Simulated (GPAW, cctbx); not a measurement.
# How far are the atoms of ScCu from free atoms?

Aim: compute the bonding part of the density of ScCu, find which reflections carry it, and see how it biases an ordinary refinement.

The structure was built from the caesium chloride structure type, with a starting volume within about 10 % of a database entry's, and then relaxed; it need not be the stable form. All numbers below are calculated.

**1. Find the equilibrium geometry**

The density hangs on the geometry, so cell and atoms are relaxed first, with the symmetry held. The cutoff is set higher than for the density because stress converges slowly with plane waves.

Settings: GPAW 26.7.0, PBE, 570 eV, 6×6×6 k-points, Fermi–Dirac width 0.1 eV, BFGS to 0.03 eV/Å.

```text
cell
1.0
     3.226172916    0.000000000    0.000000000
     0.000000000    3.226172916    0.000000000
     0.000000000    0.000000000    3.226172916
Sc Cu
1 1
Direct
0.000000000 0.000000000 0.000000000
0.500000000 0.500000000 0.500000000
```

```console
$ OMP_NUM_THREADS=1 mpirun -n 4 gpaw python run.py > gpaw.log
```

```text
BFGS:    0       -8.923948        0.336246
BFGS:    1       -8.928319        0.263463
BFGS:    2       -8.935502        0.009080
cell  3.2622 3.2622 3.2622  90.00 90.00 90.00
volume 34.715 A^3, largest force 0.000 eV/A, largest stress 0.08 GPa
```

After 2 steps the volume has changed by +3.4 % and the energy by -0.012 eV; the largest stress left is 0.08 GPa. It took 10 s on 4 cores of Arm Neoverse V2 (shared host), peak memory 0.69 GiB.

Relaxed structure: Pm-3m (no. 221), a = 3.2622 Å, b = 3.2622 Å, c = 3.2622 Å, α = 90.00°, β = 90.00°, γ = 90.00°.

| atom | mult. | x | y | z |
| --- | --- | --- | --- | --- |
| Cu1 | 1 | 1/2 | 1/2 | 1/2 |
| Sc1 | 1 | 0 | 0 | 0 |

**2. The all-electron density**

X-rays see the whole electron density, so the PAW density is rebuilt with its core regions. Subtracting spherical free atoms from the same code cancels the cores and leaves the deformation density Δρ, the part due to bonding.

Settings: PBE, 450 eV, 7×7×7 k-points, Fermi–Dirac width 0.1 eV; primitive cell of 2 atoms.

```console
$ OMP_NUM_THREADS=1 mpirun -n 4 gpaw python run.py > gpaw.log
```

```text
|iter:   1|       0s |  -11.655466 | +0.40 |       |
|iter:   2|       0s |   -9.534269 | -0.73 | -0.78 |
|iter:   3|       0s |   -9.096561 | -1.60 | -1.11 |
...
|iter:  10|       1s |   -8.855370c| -4.91 | -3.06 |
|iter:  11|       1s |   -8.855378c| -6.49 | -3.90 |
|iter:  12|       1s |   -8.855380c| -7.40c| -4.30c|
```

```text
grid (32, 32, 32)  electrons 50.000  moved by bonding 0.457 e
deformation density beyond 0.5 A of the nuclei: max 0.053, min -0.157 e/A^3
atom        x       y       z   Voronoi charge  moment
Cu1    0.5000  0.5000  0.5000     -0.090       0.00
Sc2    0.0000  0.0000  0.0000      0.090       0.00
mean inner potential of superposed free atoms 19.850 V
total magnetic moment 0.000 muB
```

Deformation density in a plane through the shortest contact of the Cu atom at the origin, in 0.01 e/Å³ (clipped at ±99); x from -1.6 to 4.4 Å, y from 2.4 down to -2.4 Å:

```text
  .  -6   3   2  -1   2   .   .   0   0   3   1 -11   .   .  -7
 -6   0   3   2  -1  -1   3  -5  -5  -1   2   2  -1  -8  -7   0
  2   3   4   3   2   1  -1  -3  -3  -1   1   2   3   2   2   3
  3   4   4   3   3   3   2   1  -1  -2  -2   0   2   2   3   4
  2   3   2  -1  -3   0   2   2   0  -3  -6  -1  -1  -1   2   3
  1   3  -1 -11   . -12   0   3   1  -3  -6   .   2  -2   1   3
  1   3  -3   .   .   .  -3   3   1   1   .   .   .   1   1   3
  1   3  -1 -13   . -11   0   3   1  -2   2   .  -7  -3   1   3
  0   2   2   0  -3  -1   2   3   2   0  -1  -1  -6  -4   0   2
 -1   1   2   3   3   3   4   4   3   2   2   0  -2  -2  -1   0
 -3  -3  -1   1   2   3   4   3   2   2   3   2   1  -1  -3  -3
 -6  -4   3  -1   0   2   3   0  -6  -8  -2   2   2  -1  -5  -5
  0   .   .   2  -1   2   2  -6   .   . -11   1   3   0   0   .
```

Atoms in or within 0.15 Å of the plane: Cu (0.0, 0.0), Sc (2.8, 0.0) Å. Dots mark points within about 0.45 Å of a nucleus; large values next to them are atomic features.

Cu gains most (-0.09 e) and Sc loses most (+0.09 e), as electronegativity suggests. Along the shortest contact from the Cu atom at the map's origin, Cu–Sc at 2.83 Å, Δρ is +0.02 e/Å³ at the midpoint and highest, +0.05, 2.25 Å from Cu (points within 0.5 Å of a nucleus left out): little piles up between the atoms, as is usual in a metallic crystal, which this run finds. At the midpoints of other shortest contacts it is +0.04 (Cu–Cu, 3.26 Å) and -0.02 (Sc–Sc, 3.26 Å) e/Å³. Point values carry grid noise of about 0.01 e/Å³. The run needed 12 iterations, 4.8 s.

**3. Structure factors**

The Fourier components of Δρ, added to those of the free atoms, give the static X-ray structure factors; the Mott–Bethe relation turns them into the Fourier components V of the potential that fast electrons feel.

```text
static structure factors of the conventional cell: F in electrons, V (Mott-Bethe) in volts
   h  k  l      d  |F| table  |F| free   |F| DFT   change   |V| free  |V| DFT  change %
   0  1  0  3.2622     8.701     8.619     8.576   -0.043     0.870    0.809     -7.0
   0  1  1  2.3067    37.576    37.388    37.110   -0.277     8.860    9.055      2.2
   1  1  1  1.8834     7.814     7.666     7.427   -0.239     0.157    0.269     71.5
   0  2  0  1.6311    31.903    31.773    31.594   -0.179     6.402    6.465      1.0
   0  2  1  1.4589     6.967     6.862     6.769   -0.092     0.320    0.346      8.1
   1  2  1  1.3318    27.992    27.944    27.905   -0.039     5.165    5.174      0.2
   0  2  2  1.1534    25.136    25.137    25.115   -0.022     4.367    4.370      0.1
   1  2  2  1.0874     5.534     5.501     5.481   -0.020     0.390    0.393      0.8
   0  3  0  1.0874     5.534     5.501     5.520    0.019     0.390    0.387     -0.7
   0  3  1  1.0316    22.978    23.000    22.957   -0.043     3.794    3.800      0.2
   1  3  1  0.9836     4.924     4.912     4.924    0.012     0.394    0.393     -0.4
   2  2  2  0.9417    21.299    21.326    21.324   -0.002     3.357    3.358      0.0
   0  3  2  0.9048     4.380     4.388     4.399    0.011     0.390    0.389     -0.3
```

The largest X-ray change is -0.28 e on 011, 0.7 % of |F|. For electrons V goes as (Z − F)/g², so a change of F counts against Z − F, which is small at low angle and wherever the atoms' terms cancel: |V| of 111 moves by +71.5 % (0.16 to 0.27 V) against -3.1 % in |F|. The last three rows change by 0.01 e or less, against 0.28 e at the top: the effect is concentrated at low angle. The tabulated Hartree–Fock atoms differ from the free DFT atoms by up to 0.19 e, so the choice of reference atom matters too.

**4. Which functional?**

The same geometry is run with other functionals, to see whether the bonding signal is larger than the spread between approximations. Free atoms are LDA for LDA and PBE otherwise; meta-GGAs and hybrids keep PBE cores. Any other changed setting is in the row's label.

```
                 run  ΔF 011 (e)  ΔF 111 (e)  ΔF 020 (e)  q(Cu) (e)  moved (e)   time
                 PBE      -0.277      -0.239      -0.179     -0.090      0.457  4.8 s
                 LDA      -0.268      -0.237      -0.185     -0.093      0.446  4.8 s
              revPBE      -0.275      -0.240      -0.170     -0.093      0.462  4.9 s
              r2SCAN      -0.280      -0.232      -0.162     -0.139      0.483    7 s
          PBE 300 eV      -0.284      -0.241      -0.181     -0.091      0.474  4.4 s
          PBE 650 eV      -0.277      -0.239      -0.178     -0.090      0.458    6 s
           PBE 3×3×3      -0.238      -0.241      -0.194     -0.058      0.431  3.9 s
PBE 150 eV (unsound)      -0.291      -0.327      -0.374     -0.150      0.696  3.8 s
```

At the base's settings ΔF(011) spans -0.280 to -0.268 e, a spread of 4 % of the PBE value; over the three listed reflections the spread is at most 13 %, so sign and size hold across the functionals. The run marked unsound (cutoff far too low) misses ΔF(011) by 0.014 e. Times are from shared hosts.

**5. Refining ordinary atoms against data with bonding**

Routine crystallography fits spherical atoms. To see the bias, intensities are simulated from tabulated atoms plus the DFT change ΔF, so that bonding alone can misfit (2300 reflections of the full sphere, merged to the counts below, to 0.4 Å, 1.5 % proportional noise plus counting noise, assumed isotropic U as listed, Δρ smeared by the mean U) and refined with cctbx over different ranges.

```csv
range,data,R1,GooF,U Cu1 (true 0.0058),U Sc1 (true 0.0065),largest shift (Å),"Δρ max, min (e/Å³)"
all data,85,0.0029,1.17,0.0058,0.0065,0.0000,"0.09, -0.14"
"low resolution, d > 0.84",14,0.0028,1.53,0.0056,0.0062,0.0000,"0.07, -0.04"
"high order, d < 0.75",66,0.0030,1.06,0.0058,0.0065,0.0000,"0.08, -0.12"
"occupancies free, d > 0.7",22,0.0024,1.12,0.0056,0.0065,0.0000,"0.04, -0.05"
```

With all data GooF is 1.17, diluted by the many high-angle data; the misfit shows at low resolution; the top residual peak, near noise level, lies 1.41 Å from Sc and 1.53 Å from Cu, between them. No U is off by more than 3 s.u. at low resolution. Symmetry fixes every coordinate, so the shifts are zero by construction. With Cu1 held at 1 and the scale free, the other occupancies refine to Sc1 1.005(0.002), within three s.u. of full.

**6. Answer**

Bonding moves 0.46 e in the primitive cell of ScCu and changes the structure factors of the conventional cell in the table above by at most 0.28 e (011, 0.7 %), and among reflections above 2 % of the strongest by up to 3.1 % (111). The shortest bond, Cu–Sc, has Δρ = +0.02 e/Å³ at its midpoint, with no localised bond charge. At the base's settings ΔF(011) spans -0.280 to -0.268 e, a spread of 4 % of the PBE value; over the three listed reflections the spread is at most 13 %, so sign and size hold across the functionals. With all data GooF is 1.17, diluted by the many high-angle data. Limits: static density, frozen cores, no spin–orbit coupling.

[Outputs are excerpts: Python notices, other lines and further rows are left out; steps that failed or that the build refused (PBEsol, TPSS) are not shown.]

[Logs are printed without paths, hosts, clocks, repeated set-up lines and the standing remarks that a program may print on its own settings, such as how far it seeks lower states.]
